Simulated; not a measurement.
Computed results, one entry a study.

```cif
data_ni
_symmetry_space_group_name_H-M 'P 1'
_symmetry_Int_Tables_number 1
_cell_length_a 9.2890
_cell_length_b 9.6740
_cell_length_c 5.6868
_cell_angle_alpha 90.000
_cell_angle_beta 90.000
_cell_angle_gamma 90.000
_cell_volume 511.03
loop_
_atom_site_label
_atom_site_type_symbol
_atom_site_fract_x
_atom_site_fract_y
_atom_site_fract_z
_atom_site_occupancy
Ni1 Ni 0.50000 0.50000 0.00000 1
Ni2 Ni 0.37415 0.42999 0.33049 1
Ni3 Ni 0.50000 0.63967 0.33010 1
Ni4 Ni 0.62585 0.42999 0.33049 1
Ni5 Ni 0.37415 0.57001 0.66951 1
Ni6 Ni 0.50000 0.36033 0.66990 1
Ni7 Ni 0.62585 0.57001 0.66951 1
_calc_subject 'The perfect Ni wire along [111], 7 atoms a period'
_calc_method 'DFT PBE, plane waves, PAW; relaxation of a wire's period; PAW set soft_1 (and 1 further level or step)'
_calc_program 'unnamed code'
_calc_settings_of_one_run 'cutoff 420 eV, 1×1×14 k-mesh, Fermi-Dirac occupations, smearing width 0.05 eV, collinear spin, PAW set soft 1, starting moments 0.8 0.8 0.8 0.8 0.8 0.8 0.8 μB'
_calc_cost '2 runs, 2.4 min in all on 4 threads of Arm Neoverse V2, shared host (the runs of this entry)'
_calc_notes 'The run is spin-polarised, with a total moment of 6.82 μB a cell (absolute 7.23). Values taken over the cell’s volume include its vacuum. No search over magnetic orders was made; another may lie lower.'
_calc_cell_length_pbe '5.687 Å'
_calc_absolute_moment_pbe '7.28 μB'
_calc_ballistic_conductance_by_band_crossings_a_lower_bound_pbe '1.5 G₀'
```

[Logs are printed without paths, hosts, clocks, repeated set-up lines and the standing remarks that a program may print on its own settings, such as how far it seeks lower states.]

[Hosts, paths, dates, database ids (printed as entryN), source tags and the programs' standing remarks are cut or masked in the printed files.]
